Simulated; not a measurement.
# Band gap of MoSTe/MoSTe (bilayer of trigonal-prismatic sheets) from density functionals to GW

Wanted: a ladder of band gaps for MoSTe/MoSTe (bilayer of trigonal-prismatic sheets), from density functionals to G0W0.

Program: an electronic-structure code. Level of theory: density functionals, hybrids and G0W0, plane waves, PAW. Results are calculated unless marked as measured.

### 1. Starting point

The cell holds 6 atoms: 2 Mo, 2 S and 2 Te. Its edges and angles: a = 3.326 Å, b = 3.326 Å, c = 43.700 Å, α = 90.0°, β = 90.0°, γ = 120.0°. Regions: layer 1 (MoSTe), 3 atoms (1 Mo, 1 S and 1 Te); layer 2 (MoSTe), 3 atoms (1 Mo, 1 S and 1 Te). Vacuum lies along c.

The structure was relaxed with PBE-D3(BJ). At the settings of the band run the largest force is still 0.15 eV/Å. The runs that relaxed it are not among those shown. Spin-orbit coupling is left out unless a step names it. The Coulomb interaction is cut off across the vacuum.

The logs state that the PAW files were generated under PBE.

### 2. PBE on the 6×6×1 mesh

Levels along a band path and on the mesh show where this functional puts the band edges.

This step: DFT, PBE, plane waves, PAW; PAW set soft_1.

The input, input.yaml:

```yaml
crystal:
  lattice:
    - [3.3255730885, 0.0, 0.0]
    - [-1.6627865443, 2.8800307768, 0.0]
    - [0.0, 0.0, 43.7]
  atoms:
    - { symbol: Mo, position: [0.3333333333, 0.6666666667, 0.4264912392] }
    - { symbol: S, position: [0.6666666667, 0.3333333333, 0.460264441] }
    - { symbol: Te, position: [0.6666666667, 0.3333333333, 0.3827576964] }
    - { symbol: Mo, position: [0.3333333333, 0.6666666667, 0.5735087608] }
    - { symbol: S, position: [0.6666666667, 0.3333333333, 0.539735559] }
    - { symbol: Te, position: [0.6666666667, 0.3333333333, 0.6172423036] }
  periodic: [true, true, false]
kpoints:
  mp_grid: { grid: [6, 6, 1] }
  band_path:
    path:
      - [0, 0, 0]
      - [0.5, 0, 0]
      - [0.3333333333333, 0.3333333333333, 0]
      - [0, 0, 0]
    npoints: 10
hamiltonian:
  xc: pbe
  pseudopotentials: { kind: paw, paw: { folder: soft_1 } }
scf:
  occupations: { method: fermi_dirac, width: 0.02 }
  n_extra_bands: 6
output:
  eigenvalues: true
  forces: true
  stress: true
  write_density: true
  write_potential: true
  elf: true
  volumetric_format: npy
```

Launch:

```
dft run input.yaml --threads 8 --pin off --max-ram 17510MiB --backend cpu --events-out ev --progress --plain --runs-dir out
```

Numbers of over 12 decimals in the logs are rounded to 6 here.

The log of the run:

```text
scf.n_extra_bands = 6 over 36 filled bands (N_el = 72.0): the run solves 42 bands
Engine: dft, aarch64-unknown-linux-gnu
Pseudopotentials: kind: paw
Pseudopotential: Mo, paw, valence charge 14, recommended cutoff 420 eV (normal), soft_1/Mo.paw
Pseudopotential: S, paw, valence charge 6, recommended cutoff 420 eV (normal), soft_1/S.paw
Pseudopotential: Te, paw, valence charge 16, recommended cutoff 420 eV (normal), soft_1/Te.paw
Functional definition: PBE
  parameter kappa = 0.804
  parameter beta = 0.066725
  exchange = pbe_x(kappa = kappa, mu = beta*pi^2/3)
  correlation = pbe_c(beta = beta)
Crystal: 6 atoms, lattice volume = 418.548 Å³
Basis set: ecut = 420 eV, 8295 PW (Γ), exchange–correlation on 48×48×600 points (8 copies of the dense FFT grid, shifted against one another)
Bands: 42, of which v1, the nominal top of the filled ones, is band 36 counted from 1 (35 counted from 0)
Symmetry: 12 space group operations
Space group: P-6m2 (ITA 187), of the structure as read, at distance tolerance 7.5e-5 Å
k-points: 7 of 36 (time reversal used)
Non-local potential: Mo, projectors of the file, l = 0: 3, l = 1: 2, l = 2: 2, l = 3: 1
Non-local potential: S, projectors of the file, l = 0: 2, l = 1: 2, l = 2: 1
Non-local potential: Te, projectors of the file, l = 0: 2, l = 1: 2, l = 2: 2, l = 3: 1
PAW form: soft (Blöchl's): semilocal exchange-correlation on the pseudo side does not see the compensation charge
PAW one-centre angular grid: Mo, 590 points (default); XC on 64 Gauss nodes
PAW one-centre angular grid: S, 110 points (default); XC on 64 Gauss nodes
PAW one-centre angular grid: Te, 590 points (default); XC on 64 Gauss nodes
Initial density: superposition of atomic densities (neutral atoms: chi_scale 0, normalization atom)
Initial wavefunctions: pseudopotential atomic-orbital guess
Functional: x = pbe(κ = 0.804, μ = 0.219515), c = pbe(β = 0.066725)
SCF iter   1: F=—  HF=-25681.604515 eV  |F-HF|=—  |Δ(HF+E_count)|=         —  Δρ=3.70e-2  dr2=1.08e1  ethr=3.10e-3  ⟨swp⟩=16.6  Hψ=2042  notcnv=0
preconditioner: auto → Resta (q_TF=auto, 2.035 Å⁻¹)  ε∞=3.0  [insulator: Δε(μ)=1.065 eV  Ē_g=7.685 eV  σ=0.020 eV  W_gap=1.00  n_scr=28 (ndim 8)  ℏωp=10.9 eV  f_vac=0.667  D(μ)=0.00/eV (n_scr^D=0)  ε∞_Penn≈3.0  vacuum switching on, ρ_ref=4.3e-3 e/Å³]
SCF iter   2: F=—  HF=-25680.207317 eV  |F-HF|=—  |Δ(HF+E_count)|=    1.40e0  Δρ=2.11e-2  dr2=7.69e0  ethr=3.10e-3  ⟨swp⟩=4.4  Hψ=797  notcnv=0  defer=12
preconditioner: auto → LDOS  [insulator: Δε(μ)=0.342 eV  Ē_g=6.862 eV  σ=0.020 eV  W_gap=0.75  n_scr=28 (ndim 8)  ℏωp=10.9 eV  f_vac=0.667  D(μ)=2.10/eV (n_scr^D=12)  ε∞_Penn≈3.5  β→1.0]
SCF iter   3: F=—  HF=-25679.637759 eV  |F-HF|=—  |Δ(HF+E_count)|=   5.70e-1  Δρ=1.05e-2  dr2=2.41e0  ethr=3.10e-3  ⟨swp⟩=4.6  Hψ=667  notcnv=0  defer=5
SCF iter   4: F=—  HF=-25679.346713 eV  |F-HF|=—  |Δ(HF+E_count)|=   2.91e-1  Δρ=4.87e-3  dr2=2.75e-1  ethr=3.10e-3  ⟨swp⟩=3.1  Hψ=442  notcnv=0  defer=7
SCF iter   5: F=—  HF=-25679.360184 eV  |F-HF|=—  |Δ(HF+E_count)|=   1.35e-2  Δρ=2.77e-3  dr2=3.58e-1  ethr=3.82e-4  ⟨swp⟩=4.1  Hψ=610  notcnv=0  defer=11
SCF iter   6: F=—  HF=-25679.332693 eV  |F-HF|=—  |Δ(HF+E_count)|=   2.75e-2  Δρ=8.31e-4  dr2=8.59e-3  ethr=3.82e-4  ⟨swp⟩=3.3  Hψ=401  notcnv=0  defer=8
SCF iter   7: F=—  HF=-25679.331949 eV  |F-HF|=—  |Δ(HF+E_count)|=   7.44e-4  Δρ=5.44e-4  dr2=4.04e-3  ethr=1.19e-5  ⟨swp⟩=4.1  Hψ=800  notcnv=0  defer=8
SCF iter   8: F=—  HF=-25679.331375 eV  |F-HF|=—  |Δ(HF+E_count)|=   5.74e-4  Δρ=2.73e-4  dr2=9.55e-4  ethr=5.61e-6  ⟨swp⟩=2.3  Hψ=441  notcnv=0  defer=8
SCF iter   9: F=—  HF=-25679.331187 eV  |F-HF|=—  |Δ(HF+E_count)|=   1.89e-4  Δρ=8.50e-5  dr2=1.55e-4  ethr=1.33e-6  ⟨swp⟩=3.4  Hψ=627  notcnv=0  defer=8
SCF iter  10: F=—  HF=-25679.331158 eV  |F-HF|=—  |Δ(HF+E_count)|=   2.87e-5  Δρ=1.77e-5  dr2=1.92e-6  ethr=2.15e-7  ⟨swp⟩=3.4  Hψ=628  notcnv=0  defer=8
SCF iter  11: F=—  HF=-25679.330981 eV  |F-HF|=—  |Δ(HF+E_count)|=   1.76e-4  Δρ=4.45e-6  dr2=7.69e-8  ethr=1.39e-10  ⟨swp⟩=24.3  Hψ=3926  notcnv=0
SCF iter  12: F=-25679.330981 eV  HF=-25679.330981 eV  |F-HF|=3.75e-9  |Δ(HF+E_count)|=   6.29e-8  Δρ=1.08e-6  dr2=7.68e-9  ethr=1.07e-10  ⟨swp⟩=11.4  Hψ=2588  notcnv=0
SCF 1 converged in 12 iterations: F = -25679.330981 eV  dr2 = 7.68e-9
[...]
NSCF: frozen V_eff on 31 k-points
SCF converged after 12 iterations
Free energy (F): -25679.330981 eV
Harris-Foulkes:  -25679.330981 eV  (|F-HF|=3.75e-9)
Internal energy: -25679.330981 eV  (E = F + TS)
E sigma→0 (E₀):  -25679.330981 eV
Entropy (-TS):   -0.000000 eV (-0.000 meV/atom)
Fermi energy:    -3.589055 eV
--- Per-component energies (eV) ---
  E_band       = -1894.540487
  E_kinetic    = 1402.713145
  E_local      = -314653.360299  (includes V_loc(G=0)·N_el)
  E_nonlocal   = 499.773200
  E_hartree    = 156399.538158
  E_xc         = -775.714460
  E_vxc        = -809.517075  (∫ρ·V_xc dr)
  E_paw        = -16984.945671  (= ΣΔE_a)
  E_vpaw       = -1133.222005  (= ΣTr[D̂ρ^β])
  E_aug_tail   = 0.000273  (compensation charges beyond the density's cutoff)
  E_ewald      = 148432.664673
  E_smearing   = -0.000000  (= −TS)
  E_closure    = -0.000000  (closes the sum)
  Σ components = -25679.330981   (vs F -25679.330981, Δ=0.00e0)
--- Forces (eV/Å), atoms counted from 1 ---
  atom   1  Mo    -0.00000000     0.00000000    -0.03680230
  atom   2  S      0.00000000     0.00000000     0.02215221
  atom   3  Te    -0.00000000    -0.00000000    -0.14671276
  atom   4  Mo     0.00000000     0.00000000     0.03680230
  atom   5  S      0.00000000     0.00000000    -0.02215221
  atom   6  Te    -0.00000000     0.00000000     0.14671276
  max |Σ_I F_I| component: 5.55e-17 eV/Å
--- 2D stress c σ (N/m, compression-positive) ---
        4.138192       0.000000       0.000000
        0.000000       4.138192       0.000000
        0.000000       0.000000       0.000000
  P = ½ c Tr σ = 4.1382 N/m
--- Band table (eV; the first three rows and the last of 7) ---
  k-point 0: bands = [... 32 lower, -5.3446, -5.3446, -4.8138, -3.8521, -1.8641 (-1.8641°), -1.8641 (-1.8641°), -1.7659, -1.7659, ... 2 higher]
  k-point 1: bands = [... 32 lower, -5.5599, -5.5585, -4.9104, -4.3214, -2.5231, -2.4281, -2.1011, -1.8872, ... 2 higher]
  k-point 2: bands = [... 32 lower, -5.5119, -5.2627, -5.2516, -5.1413, -3.0773, -2.9741, -2.5417, -2.5046, ... 2 higher]
  k-point 6: bands = [... 32 lower, -6.7120, -6.3108, -4.7539, -4.7444, -3.2366, -3.2356, -2.3753, -2.1821, ... 2 higher]
  ° read free of the cell's end (the report's vacuum.weakly_bound_levels)
```

Elapsed: 6.7 s, on 8 threads of Arm Neoverse V1, shared host; peak memory 1.3 GiB.

The column dr2 measures how far the density is from self-consistency, as an energy; F and HF (Harris–Foulkes) agree once it is small.

Numbers from this step:

- filled bands: 36
- gap: 0.5228 eV
- valence top at: Γ
- conduction bottom at: k = (0.200, 0.200, 0.000)
- least direct gap: 1.450 eV
- cell height: 43.7 Å
- thickness between outer atoms: 10.25 Å
- ionisation potential (top face): 3.852 eV
- electron affinity (top face): 3.329 eV

Over mesh and path the gap is 0.523 eV, from k = Γ to k = (0.200, 0.200, 0.000). The least direct gap found is 1.450 eV, at k = (0.167, 0.167, 0.000).

### 3. PBE+SOC on the 6×6×1 mesh

This run has two-component orbitals with spin-orbit coupling.

This step: DFT, PBE with spin-orbit coupling, plane waves, PAW; PAW set soft_1.

Edit input.yaml of step 2 so:

```diff
@@ -17,13 +17,17 @@
     path:
-      - [0, 0, 0]
-      - [0.5, 0, 0]
-      - [0.3333333333333, 0.3333333333333, 0]
-      - [0, 0, 0]
-    npoints: 10
+      - [0.0, 0.0, 0.0]
+      - [0.5, 0.0, 0.0]
+      - [0.3333333333, 0.3333333333, 0.0]
+      - [0.2, 0.2, 0.0]
+      - [0.1666666667, 0.1666666667, 0.0]
+    npoints: 1
 hamiltonian:
   xc: pbe
-  pseudopotentials: { kind: paw, paw: { folder: soft_1 } }
+  pseudopotentials: { kind: paw_fr, paw: { folder: soft_1 } }
 scf:
   occupations: { method: fermi_dirac, width: 0.02 }
-  n_extra_bands: 6
+  n_extra_bands: 12
+magnetization:
+  noncollinear: true
+  spin_orbit: true
 output:
@@ -32,5 +36 @@
   stress: true
-  write_density: true
-  write_potential: true
-  elf: true
-  volumetric_format: npy
```

The log of the run:

```text
[...]
non-collinear run that drives no moment, with spin-orbit: no starting moment large enough to seed its density (crystal.atoms[].spin), no starting occupations that ask for one, no magnetisation constraint and no magnetic field, so the semilocal B_xc is pinned to zero
Crystal: 6 atoms, lattice volume = 418.548 Å³
Basis set: ecut = 420 eV, 8295 PW (Γ), exchange–correlation on 48×48×600 points (8 copies of the dense FFT grid, shifted against one another)
Bands: 84, of which v1, the nominal top of the filled ones, is band 72 counted from 1 (71 counted from 0)
Symmetry: 12 space group operations + 12 with time reversal
[...]
k-points: 7 of 36 (time reversal used)
Projection manifold: j_resolved (fully-relativistic pseudo-atomic orbitals)
[...]
atom   4  Mo    -0.00000000     0.00000000     0.02347088
  atom   5  S      0.00000000    -0.00000000    -0.02236294
  atom   6  Te    -0.00000000    -0.00000000     0.16012861
  max |Σ_I F_I| component: 3.01e-17 eV/Å
--- 2D stress c σ (N/m, compression-positive) ---
        4.212890       0.000000       0.000000
        0.000000       4.212890       0.000000
        0.000000       0.000000       0.000000
  P = ½ c Tr σ = 4.2129 N/m
--- Band table (eV; the first three rows and the last of 7) ---
  k-point 0: bands = [... 68 lower, -4.7933, -4.7933, -3.8406, -3.8406, -1.8789 (-1.8789°), -1.8789 (-1.8789°), -1.8352 (-1.8352°), -1.8352 (-1.8352°), ... 8 higher]
  k-point 1: bands = [... 68 lower, -4.8986, -4.8986, -4.3113, -4.3113, -2.5381, -2.5381, -2.4521, -2.4521, ... 8 higher]
  k-point 2: bands = [... 68 lower, -5.2143, -5.2143, -5.1214, -5.1214, -3.0683, -3.0683, -2.9566, -2.9566, ... 8 higher]
  k-point 6: bands = [... 68 lower, -4.8297, -4.8227, -4.6467, -4.6365, -3.2402, -3.2401, -3.2135, -3.2128, ... 8 higher]
  ° read free of the cell's end (the report's vacuum.weakly_bound_levels)
[key lines of the parts left out:]
SCF converged after 11 iterations
Magnetization: |M| = 0.0000 μB,  M = (+0.0000, +0.0000, +0.0000) μB
Free energy (F): -25687.093860 eV
Fermi energy:    -3.581788 eV
```

It took 25 s on 8 threads; peak memory 3.6 GiB.

This step gave:

```
gap                             : 0.5229 eV
valence top at                  : Γ
conduction bottom at            : k = (0.200, 0.200, 0.000)
least direct gap                : 1.388 eV
cell height                     : 43.7 Å
thickness between outer atoms   : 10.25 Å
ionisation potential (top face) : 3.841 eV
electron affinity (top face)    : 3.318 eV
```

Over mesh and listed points the gap is 0.523 eV, from k = Γ to k = (0.200, 0.200, 0.000). The least direct gap found is 1.388 eV, at k = (0.167, 0.167, 0.000). PBE+SOC against PBE: 0.523 − 0.523 = +0.000 eV, with the same mesh, set of files (read in its fully relativistic form for the spin-orbit run) and cutoff, and both edges at the same k points. The spin-orbit run sees mesh and listed points alone, so its gap is an upper bound: the coupling can move an edge off these points, the more so as this crystal has no centre of inversion, and the change over the zone, its sign included where it is small, is not known.

### 4. HSE06 on the 6×6×1 mesh

HSE06 mixes in a quarter of exact exchange at short range.

This step: DFT, HSE06, plane waves, PAW; PAW set soft_1.

Edit input.yaml of step 3 so:

```diff
@@ -24,13 +24,8 @@
 hamiltonian:
-  xc: pbe
-  pseudopotentials: { kind: paw_fr, paw: { folder: soft_1 } }
+  xc: hse06
+  pseudopotentials: { kind: paw, paw: { folder: soft_1 } }
 scf:
-  occupations: { method: fermi_dirac, width: 0.02 }
-  n_extra_bands: 12
-magnetization:
-  noncollinear: true
-  spin_orbit: true
+  occupations: { method: fixed }
+  n_extra_bands: 6
 output:
   eigenvalues: true
-  forces: true
-  stress: true
```

The log of the run:

```text
[...]
davidson cushion auto → on  (no smearing: the cushion is to keep the highest requested band from converging to the state above it; pin scf.eigensolver.cushion to override)
Crystal: 6 atoms, lattice volume = 418.548 Å³
Basis set: ecut = 420 eV, 8295 PW (Γ)
Bands: 42, of which v1, the nominal top of the filled ones, is band 36 counted from 1 (35 counted from 0)
Symmetry: 12 space group operations
[...]
k-points: 7 of 36 (time reversal used)
[...]
k-point 0: bands = [... 32 lower, -5.7931, -5.7931, -5.1886, -4.1685, -1.5104, -1.5104, -1.4089, -1.4089, ... 2 higher]
  k-point 1: bands = [... 32 lower, -6.0455, -6.0440, -5.3334, -4.6986, -2.2936, -2.1915, -1.7570, -1.5770, ... 2 higher]
  k-point 2: bands = [... 32 lower, -6.0022, -5.7328, -5.7217, -5.6164, -2.8867, -2.7800, -2.3207, -2.2836, ... 2 higher]
  k-point 6: bands = [... 32 lower, -7.3792, -6.9591, -5.0805, -5.0683, -3.0989, -3.0980, -2.1116, -1.9131, ... 2 higher]
  the weakly bound empty levels are not read free of the cell's end (exact_exchange)
[key lines of the parts left out:]
Free energy (F): -25693.122251 eV
Fermi energy:    -4.168453 eV
```

Run time: 88 s. Hardware: 8 threads; peak memory 7.3 GiB; 11 min of CPU time.

Numbers from this step:

```yaml
gap: 0.9768 eV
valence_top_at: Γ
conduction_bottom_at: k = (0.200, 0.200, 0.000)
least_direct_gap: 1.969 eV
ionisation_potential_top_face: 4.168 eV
electron_affinity_top_face: 3.191 eV
exact_exchange_fraction: 0.25
```

Over mesh and listed points the gap is 0.977 eV, from k = Γ to k = (0.200, 0.200, 0.000). The least direct gap found is 1.969 eV, at k = (0.333, 0.333, 0.000). On the 6×6×1 mesh alone the same run gives 1.029 eV, so that mesh misses an edge of HSE06: 1.029 − 0.977 = +0.052 eV. HSE06 against PBE: 0.977 − 0.523 = +0.454 eV, with the same mesh, files and cutoff, and both edges at the same k points. The program's warnings for this run: metallic iterate.

### 5. G0W0@PBE, 6×6×1 mesh, 617 empty bands, screening to 75 eV, PAW set soft_1 files

G0W0 replaces the xc potential by a self-energy built once from the orbitals of the start. Levels are corrected in the window of bands that the input names, at points of the mesh.

This step: G0W0 on PBE, plane waves, PAW; PAW set soft_1.

Edit input.yaml of step 4 so:

```diff
@@ -15,12 +15,4 @@
   mp_grid: { grid: [6, 6, 1] }
-  band_path:
-    path:
-      - [0.0, 0.0, 0.0]
-      - [0.5, 0.0, 0.0]
-      - [0.3333333333, 0.3333333333, 0.0]
-      - [0.2, 0.2, 0.0]
-      - [0.1666666667, 0.1666666667, 0.0]
-    npoints: 1
 hamiltonian:
-  xc: hse06
+  xc: pbe
   pseudopotentials: { kind: paw, paw: { folder: soft_1 } }
@@ -28,4 +20,8 @@
   occupations: { method: fixed }
-  n_extra_bands: 6
-output:
-  eigenvalues: true
+  convergence: { dr2_threshold: 1.0e-10 }
+gw:
+  n_empty_bands: 617
+  ecut_chi: 75.0
+  qp_bands: [v2, c2]
+  qp_kpoints: band_edges
+  screening: { model: contour_deformation }
```

The log of the run:

```text
[...]
Crystal: 6 atoms, lattice volume = 418.548 Å³
Basis set: ecut = 420 eV, 8295 PW (Γ)
Bands: 44, of which v1, the nominal top of the filled ones, is band 36 counted from 1 (35 counted from 0)
Symmetry: 12 space group operations
[...]
k-points: 7 of 36 (time reversal used)
[...]
1    38     -2.4280   -13.0375    -3.7365   -17.2566  0.7223    -1.9375    -1.9455  root
[...]
6    35     -4.7539   -18.3451     0.4700   -17.9806  0.7111    -4.6485    -4.6482  root
     6    36     -4.7444   -18.3560     0.4598   -18.0061  0.7115    -4.6348    -4.6345  root
     6    37     -3.2366   -15.6401    -3.7723   -20.0369  0.7026    -2.5990    -2.6120  root
     6    38     -3.2356   -15.6485    -3.7688   -20.0421  0.7026    -2.5978    -2.6108  root
[key lines of the parts left out:]
SCF converged after 14 iterations
Free energy (F): -25679.331006 eV
Fermi energy:    -3.852060 eV
```

Elapsed: 8.5 min, on 8 threads; peak memory 13 GiB.

Numbers from this step:

```yaml
bands_summed: 653
plane_waves_in_the_screening_matrix: 643
g0w0_gap_over_the_corrected_points: 0.9860 eV
k_of_the_valence_top: 0, 0, 0
k_of_the_conduction_bottom: 0.1667, 0.1667, 0
starting_gap_on_the_mesh: 0.5629 eV
z_at_the_valence_top: 0.7140
z_at_the_conduction_bottom: 0.7251
least_direct_g0w0_gap_over_the_corrected_points: 1.924 eV
```

Over 6 of 7 irreducible mesh points the G0W0 gap is 0.986 eV, from k = Γ to k = (0.167, 0.167, 0.000). The PBE gap of this run on the mesh is 0.563 eV. The two states that bound the G0W0 gap lie that far apart at the start, so the correction of the gap is 0.986 − 0.563 = +0.423 eV. The program's warnings for this run: metallic iterate.

[end of part 1 of 2]

[Paths, hosts, dates, memory and timing lines, banners, echoed tables and standing remarks are left out of the program output.]

[Logs are printed without paths, hosts, clocks, repeated set-up lines and the standing remarks that a program may print on its own settings, such as how far it seeks lower states.]

[Runs of the session that timed out or met a known fault of the program may be left out.]

[Cells called generated may have been cut or substituted from an entry of the Crystallography Open Database or the Materials Project.]

[Hosts, paths, dates, database ids (printed as entryN), source tags and the programs' standing remarks are cut or masked in the printed files.]
